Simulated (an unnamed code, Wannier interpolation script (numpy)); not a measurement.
# 1T MnSTe monolayer: intrinsic Hall effects, part 2 of 2

Wanted: a Wannier model of 1T MnSTe monolayer with spin–orbit coupling, checked against the run, and its Hall response.

unnamed code; PBE, plane waves, spinors with spin–orbit coupling; Wannier interpolation.

So far. Step 4 (SCF on spinors): The run ends ferromagnetic, in the typed pattern. Step 5 (Topological invariants): The lowest 37 bands and the next ones touch, or come too close for this mesh to tell, so no index of the whole zone is read.

**7. Sums over the zone**

Level of this step: Wannier interpolation of PBE plane-wave DFT on spinors with spin-orbit coupling, norm-conserving fully relativistic potentials; rigid bands, intrinsic parts; majority spin along the axis (Wannier interpolation script (numpy)).

The Berry curvature peaks sharply where spin–orbit coupling splits states near the Fermi energy, so the sum is repeated on finer meshes, and a temperature smooths the occupation step.

A script picks the subspace from the projections, lowers the spread by a short descent, and takes spin and orbital operators from the orthonormalised projections. Pairs of states closer than 0.02 eV are damped in the spin and orbital sums (the key broadening serves the optics alone). Meshes are rounded to multiples of the Wannier mesh, and the results are averaged over the point group, which imposes its zeros and equalities. The tops of the windows are set anew from the energies on the Wannier mesh. The cell holds 16.0 Å along the normal, vacuum included. Logs give S/cm of that cell; tables and results give the sheet's conductance, and components with a current or field along the normal have no meaning. The axis is that of the majority spin, which the programs print as a positive magnetization.

Contents of berry.in:

```
seed = w
model = projections
fermi_energy = 0.77482
temperature = 300
threads = 4
electrons = 19
moments = 0.000 0.000 2.888  -0.000 -0.000 0.084  -0.000 -0.000 -0.077
meshes = 55 55 1  115 115 1  170 170 1
reduce_mesh = true
outer_window = -13.25 11.12
frozen_window = -13.25 3.77
subspace_iterations = 15
spread_steps = 150
start = atomic
broadening = 0.1
plane = -0.5 -0.5 -0.0  1 0 0  0 1 0
plane_points = 61
node_window = 0.2
node_mesh = 14
tight_binding_limit = true
bands_file = bands.tsv
path = 0 0 0  0.5 0 -0  0.33333333 0.33333333 -0  0 0 0
check_window = 1.5
```

Run with:

```
> python berry.py berry.in
```

Output:

```text
Wannier interpolation of Berry-phase quantities

 bands 67, functions 28, k-points 25 (5 5 1), neighbours 8
 states in the outer window: 46 to 48; frozen: 25 to 26
 subspace: Omega_I = 33.5115 A^2 after 15 iterations; least singular value of the projections 3.08e-01; spread descent 90 steps; share on the trial orbitals 0.9757
 total spread 41.8640 A^2
   n      centre (A)                     spread (A^2)
   1    0.0000    0.0051    7.6551     4.1172
   2    0.0000    0.0091    7.4279     4.5943
   3    0.0000    0.0003    8.1976     0.6408
   4    0.0000    0.0004    8.1971     0.9496
   5    0.0000   -0.0039    8.1696     0.6601
   6    0.0000   -0.0094    8.1544     0.8620
[...]
sums are averaged over 6 operations of the point group (3 with time reversal)
 Fermi level of the model for 19 electrons at 300 K: 0.6480 eV (-127 meV from the typed one)

 bands on the path within 1.5 eV of the Fermi level: miss against the run's own, r.m.s. 12.9 meV, largest 82 meV (641 levels)
 model ready after 3 s

 anomalous Hall conductivity at the Fermi level (S/cm)
   mesh            T = 0: yz          zx          xy    |  T: yz          zx          xy       seconds   points summed
   55   55    1          0.0         0.0        -7.5  |         0.0         0.0       -10.4       1.1      3025
  115  115    1          0.0         0.0       -13.2  |         0.0         0.0       -10.8       0.9      2500
  170  170    1          0.0         0.0       -10.7  |         0.0         0.0       -10.6       1.9      5250
 mesh 55 55 1: spin Hall z:xy x:yz y:zx       2.4       2.1       1.1; orbital    -227.6     -13.4    -122.4; Nernst   0.000   0.000   0.620
 mesh 115 115 1: spin Hall z:xy x:yz y:zx       4.4       2.1       1.0; orbital    -226.4     -13.4    -121.7; Nernst   0.000   0.000   0.632
 mesh 170 170 1: spin Hall z:xy x:yz y:zx       4.7       2.1       1.0; orbital    -226.5     -13.4    -121.8; Nernst   0.000   0.000   0.633
 without the off-diagonal position elements, mesh 115 115 1, at T:         0.0         0.0        -8.1
 largest part removed by the averaging on the shifted mesh 55 55 1 (noise of model and mesh): ahc 0, shc 2, ohc 7

 at the Fermi level, T = 300 K: states below 19.000, density of states 0.948 /eV a cell
 anomalous Nernst conductivity yz zx xy (A/(m K)):     0.000     0.000     0.633
 plasma energies xx yy zz (eV):    1.935    1.935    0.000
 spin moment of the model (muB):    0.000    0.000    3.048
 orbital moment about the atoms (muB):   0.0000   0.0000   0.0156
 spin Hall conductivity ((hbar/e) S/cm); rows current, columns field
   x        23.4        0.0        0.0
             0.0      -23.4        2.1
             0.0       -1.0        0.0
   y         0.0      -23.4       -2.1
           -23.4        0.0        0.0
             1.0        0.0        0.0
   z         0.0        4.7        0.0
            -4.7        0.0        0.0
             0.0        0.0        0.0
 orbital (atom-centred) Hall conductivity ((hbar/e) S/cm); rows current, columns field
   x       -87.8        0.0        0.0
             0.0       87.8      -13.4
             0.0      121.8        0.0
   y         0.0       87.8       13.4
            87.8        0.0        0.0
          -121.8        0.0        0.0
   z         0.0     -226.5        0.0
           226.5        0.0        0.0
             0.0        0.0        0.0
 Berry curvature dipole D_ab:   0.0000   0.0006   0.0000  -0.0006   0.0000   0.0000   0.0000   0.0000   0.0000

[...]
curvature map on 61 x 61 points: largest |Omega| x y z (A^2)        7.6        8.5       85.5

 touching points of neighbouring bands within 0.2 eV: 0 found (0 s; the search isn't exhaustive)
    k (fractional)              lower band  E-EF (eV)  Chern number

 done after 9 s
```

The job ended after 9.1 s (4 threads of Intel Xeon Platinum 8488C (Sapphire Rapids), shared host; peak memory 0.15 GiB; 24 s of CPU time).

Counting electrons on the dense mesh moves the Fermi energy by -127 meV from the typed one; the mesh and smearing of the self-consistent run and the miss of the model all enter. All sums of the script use the moved value.

The model follows the run's bands within 1.5 eV of the Fermi energy to 13 meV r.m.s. and 82 meV at worst, inside the 50 and 400 meV that were set as limits.

Wannier model against the run's bands. Electronic bands along the path, in eV, zero at the Fermi level of the self-consistent run; # counts the bands kept:

```
          point    #12    #13    #14    #15    #16   #17   #18   #19
              Γ   0.02   0.07   0.17   0.37   0.51  0.90  1.07  1.83
0.47 of the way  -1.52  -0.96  -0.83  -0.42   0.15  0.31  1.03  1.14
              M  -2.39  -1.95  -1.63  -1.42   0.15  0.72  0.85  1.02
0.53 of the way  -2.46  -2.27  -2.20  -1.55  -0.04  0.46  0.81  0.91
              K  -2.49  -2.29  -2.08  -1.83  -0.42  0.70  0.73  0.86
0.53 of the way  -1.67  -1.50  -1.35  -0.53   0.41  0.50  0.83  0.91
              Γ   0.02   0.07   0.17   0.37   0.51  0.90  1.07  1.83
```

The same for DFT:

```csv
point,#12,#13,#14,#15,#16,#17,#18,#19
Γ,0.02,0.07,0.17,0.37,0.51,0.90,1.07,1.83
M,-2.38,-1.92,-1.63,-1.43,0.16,0.71,0.85,1.02
K,-2.50,-2.30,-2.10,-1.81,-0.44,0.70,0.72,0.85
Γ,0.02,0.07,0.17,0.37,0.51,0.90,1.07,1.83
```

On the meshes from coarse to fine the Hall conductance at 300 K reads -0.043, -0.045 and -0.044 e²/h. The value is small, and the last step changes it by about 9.1e-4.

On the meshes from coarse to fine the spin Hall component z:xy at 300 K reads 0.010, 0.018 and 0.019 (hbar/e) e²/h. The value is small, and the last step changes it by about 0.001.

T = 300 K, mesh [170, 170, 1]. Table of anomalous Hall conductivity, xy by shift of the Fermi energy, zero at the neutral filling:

```csv
shift of the Fermi energy (eV),"anomalous Hall conductivity, xy (e²/h)"
-1.50,-0.434
-1.40,-0.67
-1.35,-0.174
-1.25,0.014
-1.20,0.019
-1.10,0.203
-1.00,0.223
-0.95,0.212
-0.85,0.183
-0.75,0.173
-0.70,0.177
-0.60,0.188
-0.55,0.181
-0.45,0.084
-0.35,0.073
-0.30,0.284
-0.20,0.521
-0.10,0.289
-0.05,0.128
0.00,-0.044
0.05,-0.23
0.10,-0.423
0.20,-0.467
0.30,-0.467
0.35,-0.772
0.45,-0.48
0.55,-0.173
0.60,0.043
0.70,0.516
0.75,0.568
0.85,0.521
0.95,0.898
1.00,0.693
1.10,0.475
1.20,0.751
1.25,1.05
1.35,-0.046
1.40,-0.433
1.50,-0.634
```

Bands and moments of 0 K. Anomalous Nernst conductivity, xy against T:

| T (K) | anomalous Nernst conductivity, xy (nA/K) |
| --- | --- |
| 50 | 0.157 |
| 100 | 0.327 |
| 150 | 0.498 |
| 200 | 0.672 |
| 300 | 1.01 |
| 400 | 1.30 |
| 500 | 1.53 |

T = 300 K, mesh [170, 170, 1]. The spin Hall conductivity, z:xy by shift of the Fermi energy, zero at the neutral filling:

```csv
shift of the Fermi energy (eV),"spin Hall conductivity, z:xy ((hbar/e) e²/h)"
-1.50,0.178
-1.40,0.296
-1.30,0.366
-1.20,0.516
-1.10,0.5
-1.00,0.409
-0.90,0.32
-0.80,0.276
-0.65,0.244
-0.55,0.239
-0.45,0.275
-0.35,0.257
-0.25,0.027
-0.15,-0.015
-0.05,0.019
0.00,0.019
0.05,0.007
0.15,-0.001
0.25,0.133
0.35,0.054
0.45,0.018
0.55,0.291
0.65,0.685
0.80,0.823
0.90,0.797
1.00,0.542
1.10,0.331
1.20,0.565
1.30,0.648
1.40,0.35
1.50,0.228
```

Sign(Ω) log10(1 + |Ω|/Å²), Ω along z of the filled states over k along [1.0, 0.0, 0.0] and k along [0.0, 1.0, 0.0].

Values, 12 rows by 16 columns, each cell a mean:
```
-0.09  0.24  0.30  0.21  0.03  0.19  0.26  0.20 -0.22 -0.27 -0.40 -0.17 -0.04 -0.31 -0.36 -0.29
-0.34 -0.23  0.15  0.20 -0.28 -0.27  0.22  0.20 -0.25 -0.29 -0.40  0.06  0.45  0.37 -0.16 -0.39
-0.36 -0.12 -0.28 -0.09  0.32  0.42  0.47  0.16 -0.39 -0.26 -0.17 -0.21  0.32  0.47  0.32 -0.24
-0.43  0.46  0.36 -0.60 -0.71  0.50  0.56  0.18 -0.76 -0.39  0.55  0.04 -0.28 -0.14 -0.11 -0.31
-0.34 -0.02  0.25 -0.31  0.10  0.62  1.00  0.72  0.60  0.15 -0.13  0.11 -0.21 -0.36 -0.35 -0.36
-0.30 -0.33 -0.32 -0.62 -0.43  0.47  0.04 -0.47 -0.44  0.51  0.22 -0.79 -0.42 -0.26 -0.21 -0.24
 0.23  0.18  0.20  0.20 -0.02  0.57  0.88 -0.18 -0.72  0.20  1.00  0.14  0.22  0.23  0.29  0.28
 0.33  0.32  0.31  0.19  0.04  0.40  0.53  0.98  0.60  0.59  0.96  0.49  0.47 -0.06  0.02  0.29
 0.28  0.11  0.11  0.19 -0.25 -0.28  0.40  0.07 -0.23  0.27  0.11 -0.41  0.39 -0.15 -0.51  0.21
 0.19 -0.37 -0.51 -0.36  0.13  0.13  0.24  0.19 -0.55 -0.47 -0.18 -0.55 -0.25  0.21  0.10  0.25
 0.36  0.14 -0.41 -0.49 -0.06  0.34  0.26  0.21 -0.26 -0.22  0.50  0.49 -0.22 -0.20  0.19  0.31
 0.28  0.33  0.29 -0.01  0.16  0.35  0.25  0.20 -0.22 -0.29 -0.24 -0.39 -0.30 -0.34 -0.27  0.07
```
Columns: k along [1.0, 0.0, 0.0] from -0.5 to 0.5; rows upwards: k along [0.0, 1.0, 0.0] from -0.5 to 0.5.

**8. The same on the program's own minimised functions**

The Hall conductivity doesn't hang on the choice of functions if both span the same states, so a second set is a check.

Contents of berry.in:

```
seed = w
model = tb_file
fermi_energy = 0.77482
temperature = 300
threads = 4
electrons = 19
moments = 0.000 0.000 2.888  -0.000 -0.000 0.084  -0.000 -0.000 -0.077
meshes = 55 55 1  115 115 1
all_quantities = false
reduce_mesh = true
bands_file = bands.tsv
path = 0 0 0  0.5 0 -0  0.33333333 0.33333333 -0  0 0 0
check_window = 1.5
```

Run with:

```
> python berry.py berry.in
```

Output:

```text
Wannier interpolation of Berry-phase quantities

 model read from w_tb: 28 functions, 43 lattice vectors, mesh 5 5 1
 total spread 39.8816 A^2
   n      centre (A)                     spread (A^2)
   1    0.0000   -0.0001    6.9746     3.5029
   2    0.0000   -0.0005    7.0254     4.3224
   3    0.0000   -0.0004    8.2303     0.6745
   4   -0.0001   -0.0021    8.2377     0.9435
   5    0.0000   -0.0054    8.1678     0.6568
   6    0.0000   -0.0123    8.1503     0.8615
[...]
sums are averaged over 6 operations of the point group (3 with time reversal)
 Fermi level of the model for 19 electrons at 300 K: 0.6669 eV (-108 meV from the typed one)

 bands on the path within 1.5 eV of the Fermi level: miss against the run's own, r.m.s. 25.8 meV, largest 96 meV (636 levels)
 model ready after 0 s

 anomalous Hall conductivity at the Fermi level (S/cm)
   mesh            T = 0: yz          zx          xy    |  T: yz          zx          xy       seconds   points summed
   55   55    1          0.0         0.0       -46.4  |         0.0         0.0       -45.5       0.6      3025
  115  115    1          0.0         0.0       -43.1  |         0.0         0.0       -49.1       0.4      2500
 largest part removed by the averaging on the shifted mesh 55 55 1 (noise of model and mesh): ahc 0

 at the Fermi level, T = 300 K: states below 19.000, density of states 1.036 /eV a cell
 anomalous Nernst conductivity yz zx xy (A/(m K)):     0.000     0.000     0.666

[...]
done after 1 s
```

The job ended after 1.7 s (4 threads; peak memory 0.1 GiB).

This step gave:

- miss along the path near the Fermi energy, r.m.s.: 0.02576 eV
- total spread: 39.88 Å²

On the same mesh the Hall value goes from -0.0447 to -0.203 e²/h, so this choice matters. The Nernst value goes from 1.0 to 1.1 nA/K.

**9. Another try**

One choice of the model is changed to see whether the results hang on it: no averaging over the point group.

Contents of berry.in:

```
seed = w
model = projections
fermi_energy = 0.77482
temperature = 300
threads = 4
electrons = 19
moments = 0.000 0.000 2.888  -0.000 -0.000 0.084  -0.000 -0.000 -0.077
meshes = 55 55 1
outer_window = -13.25 11.12
frozen_window = -13.25 3.77
subspace_iterations = 15
spread_steps = 150
start = atomic
broadening = 0.1
symmetrise = false
reduce_mesh = false
bands_file = bands.tsv
path = 0 0 0  0.5 0 -0  0.33333333 0.33333333 -0  0 0 0
check_window = 1.5
```

Run with:

```
> python berry.py berry.in
```

Output:

```text
Wannier interpolation of Berry-phase quantities

 bands 67, functions 28, k-points 25 (5 5 1), neighbours 8
 states in the outer window: 46 to 48; frozen: 25 to 26
 subspace: Omega_I = 33.5115 A^2 after 15 iterations; least singular value of the projections 3.08e-01; spread descent 90 steps; share on the trial orbitals 0.9757
 total spread 41.8640 A^2
   n      centre (A)                     spread (A^2)
   1    0.0000    0.0051    7.6551     4.1172
   2    0.0000    0.0091    7.4279     4.5943
   3    0.0000    0.0003    8.1976     0.6408
   4    0.0000    0.0004    8.1971     0.9496
   5    0.0000   -0.0039    8.1696     0.6601
   6    0.0000   -0.0094    8.1544     0.8620
[...]
sums are averaged over 1 operations of the point group (0 with time reversal)
 Fermi level of the model for 19 electrons at 300 K: 0.6484 eV (-126 meV from the typed one)

 bands on the path within 1.5 eV of the Fermi level: miss against the run's own, r.m.s. 12.9 meV, largest 82 meV (641 levels)
 model ready after 3 s

 anomalous Hall conductivity at the Fermi level (S/cm)
   mesh            T = 0: yz          zx          xy    |  T: yz          zx          xy       seconds   points summed
   55   55    1         -0.3        -0.4        -8.0  |        -0.1        -0.1       -10.8       1.1      3025
 mesh 55 55 1: spin Hall z:xy x:yz y:zx       2.2       2.3       1.3; orbital    -228.9     -13.3    -123.4; Nernst  -0.002  -0.001   0.618
 largest part removed by the averaging on the shifted mesh 55 55 1 (noise of model and mesh): ahc 0, shc 0, ohc 0

 at the Fermi level, T = 300 K: states below 19.000, density of states 0.942 /eV a cell
 anomalous Nernst conductivity yz zx xy (A/(m K)):    -0.002    -0.001     0.618
 plasma energies xx yy zz (eV):    1.930    1.924    0.000
 spin moment of the model (muB):    0.000    0.000    3.049
 orbital moment about the atoms (muB):   0.0000   0.0000   0.0157
 spin Hall conductivity ((hbar/e) S/cm); rows current, columns field
   x        24.3       -0.2        0.0
             2.0      -22.7        2.3
            -0.2       -0.8        0.0
   y         0.8      -23.5       -2.0
           -23.4        0.4        0.0
             1.3        0.2        0.0
   z         0.1        2.2       -0.1
            -2.7       -0.1        0.0
             0.1        0.0        0.0
 orbital (atom-centred) Hall conductivity ((hbar/e) S/cm); rows current, columns field
   x       -91.3        1.6        0.2
             1.4       80.2      -13.3
            -1.6      121.2        0.1
   y         4.5       89.8       13.5
            89.2       -0.1        0.3
          -123.4        2.0       -0.3
   z         1.3     -228.9        1.2
           226.5        1.1       -0.1
            -0.7        0.5        0.0
 Berry curvature dipole D_ab:  -0.0003   0.0010  -0.0004  -0.0007   0.0004   0.0020   0.0000   0.0000   0.0000

[...]
done after 4 s
```

The job ended after 4.3 s (4 threads; peak memory 0.13 GiB; 9.2 s of CPU time).

Numbers from this step:

```yaml
gauge_invariant_spread: 33.51 Å²
miss_along_the_path_near_the_fermi_energy_r_m_s: 0.01293 eV
miss_along_the_path_near_the_fermi_energy_largest: 0.08171 eV
total_spread: 41.86 Å²
```

On the same mesh the Hall value goes from -0.0427 to -0.0445 e²/h; both are small. The Nernst value goes from 0.99 to 0.99 nA/K.

**10. Another try**

One choice of the model is changed to see whether the results hang on it: a higher frozen window.

Contents of berry.in:

```
seed = w
model = projections
fermi_energy = 0.77482
temperature = 300
threads = 4
electrons = 19
moments = 0.000 0.000 2.888  -0.000 -0.000 0.084  -0.000 -0.000 -0.077
meshes = 55 55 1  115 115 1
reduce_mesh = true
outer_window = -13.25 11.12
subspace_iterations = 15
spread_steps = 150
start = atomic
broadening = 0.1
frozen_window = -13.25 4.54
bands_file = bands.tsv
path = 0 0 0  0.5 0 -0  0.33333333 0.33333333 -0  0 0 0
check_window = 1.5
```

Run with:

```
> python berry.py berry.in
```

Output:

```text
Wannier interpolation of Berry-phase quantities

 bands 67, functions 28, k-points 25 (5 5 1), neighbours 8
 states in the outer window: 46 to 48; frozen: 26 to 27
 subspace: Omega_I = 33.7145 A^2 after 15 iterations; least singular value of the projections 2.51e-01; spread descent 150 steps; share on the trial orbitals 0.9727
 total spread 41.8274 A^2
   n      centre (A)                     spread (A^2)
   1   -0.0058    0.0001    7.4465     4.5665
   2   -0.0058    0.0064    7.4498     4.5574
   3   -0.0004    0.0001    8.2014     0.6492
   4   -0.0003   -0.0005    8.1968     0.9461
   5    0.0005   -0.0045    8.1692     0.6574
   6    0.0007   -0.0093    8.1543     0.8629
[...]
sums are averaged over 6 operations of the point group (3 with time reversal)
 Fermi level of the model for 19 electrons at 300 K: 0.6484 eV (-126 meV from the typed one)

 bands on the path within 1.5 eV of the Fermi level: miss against the run's own, r.m.s. 15.8 meV, largest 85 meV (641 levels)
 model ready after 4 s

 anomalous Hall conductivity at the Fermi level (S/cm)
   mesh            T = 0: yz          zx          xy    |  T: yz          zx          xy       seconds   points summed
   55   55    1          0.0         0.0        -2.1  |         0.0         0.0       -12.6       1.2      3025
  115  115    1          0.0         0.0       -17.3  |         0.0         0.0       -13.0       1.0      2500
 mesh 55 55 1: spin Hall z:xy x:yz y:zx       0.6       2.3       4.6; orbital    -217.8     -12.0    -130.5; Nernst   0.000   0.000   0.605
 mesh 115 115 1: spin Hall z:xy x:yz y:zx       1.9       2.3       4.5; orbital    -217.3     -12.1    -128.7; Nernst   0.000   0.000   0.605
 largest part removed by the averaging on the shifted mesh 55 55 1 (noise of model and mesh): ahc 0, shc 7, ohc 7

 at the Fermi level, T = 300 K: states below 19.000, density of states 0.947 /eV a cell
 anomalous Nernst conductivity yz zx xy (A/(m K)):     0.000     0.000     0.605
 plasma energies xx yy zz (eV):    1.915    1.915    0.000
 spin moment of the model (muB):    0.000    0.000    3.049
 orbital moment about the atoms (muB):   0.0000   0.0000   0.0147
 spin Hall conductivity ((hbar/e) S/cm); rows current, columns field
   x        28.9        0.0        0.0
             0.0      -28.9        2.3
             0.0       -4.5        0.0
   y         0.0      -28.9       -2.3
           -28.9        0.0        0.0
             4.5        0.0        0.0
   z         0.0        1.9        0.0
            -1.9        0.0        0.0
             0.0        0.0        0.0
 orbital (atom-centred) Hall conductivity ((hbar/e) S/cm); rows current, columns field
   x       -97.4        0.0        0.0
             0.0       97.4      -12.1
             0.0      128.7        0.0
   y         0.0       97.4       12.1
            97.4        0.0        0.0
          -128.7        0.0        0.0
   z         0.0     -217.3        0.0
           217.3        0.0        0.0
             0.0        0.0        0.0
 Berry curvature dipole D_ab:   0.0000   0.0004   0.0000  -0.0004   0.0000   0.0000   0.0000   0.0000   0.0000

[...]
done after 6 s
```

Wall time 6.3 s (4 threads); peak memory 0.13 GiB.

Numbers from this step:

```yaml
gauge_invariant_spread: 33.71 Å²
miss_along_the_path_near_the_fermi_energy_r_m_s: 0.01578 eV
miss_along_the_path_near_the_fermi_energy_largest: 0.08522 eV
total_spread: 41.83 Å²
```

On the same mesh the Hall value goes from -0.0447 to -0.0537 e²/h; both are small. The Nernst value goes from 1.0 to 0.97 nA/K.

**11. Outcome**

| Quantity | Value |
| --- | --- |
| state | ferromagnetic |
| anomalous Hall conductivity at 300 K, σ_xy | -0.044 e²/h |
| anomalous Nernst conductivity at 300 K, α_xy | 1.01 nA/K |
| spin Hall conductivity z:xy (spin:current,field) at 300 K | 0.019 (hbar/e) e²/h |
| Wannier functions | 28, miss along the path 13 meV r.m.s. near the Fermi energy |

At 300 K the intrinsic Hall conductivity of the sheet is -0.044 e²/h (in doubt, see below). The spin Hall conductivity z:xy is 0.019 (hbar/e) e²/h. Within ±1.0 eV this spin Hall component is largest in size, about 0.82, with the Fermi energy shifted by 0.80 eV; away from zero shift the mesh wasn't checked. In doubt: the Hall value (on a common mesh another Wannier model of this state gives -0.203 against -0.0447 for one component). A shift of the Fermi energy by ±0.1 eV moves the largest component between -0.423 and 0.289 e²/h, so doping, disorder or another functional can change it much. The curvature on the map reaches about 85 Å². In the results only the spin Hall component with the spin along the moments is given; where spin–orbit splittings are small, it also hangs on the damping of close pairs (0.02 eV here). Only the intrinsic part is computed; wherever there are carriers, scattering adds side-jump and skew parts of either sign. The typed magnetic state was kept; it was not shown to be the lowest, and a real sample may order otherwise.

[Logs and program files are shortened in this print: banners, set-up blocks, solver, clock and traceback lines can be left out without a mark of their own.]

[Logs are printed without paths, hosts, clocks, repeated set-up lines and the standing remarks that a program may print on its own settings, such as how far it seeks lower states.]

[Hosts, paths, dates, database ids (printed as entryN), source tags and the programs' standing remarks are cut or masked in the printed files.]

[Where a cell is said to come from a database of computed structures, the database is the Materials Project.]

[Lattice constants of own cells that a recipe calls measured were typed without a cited source.]
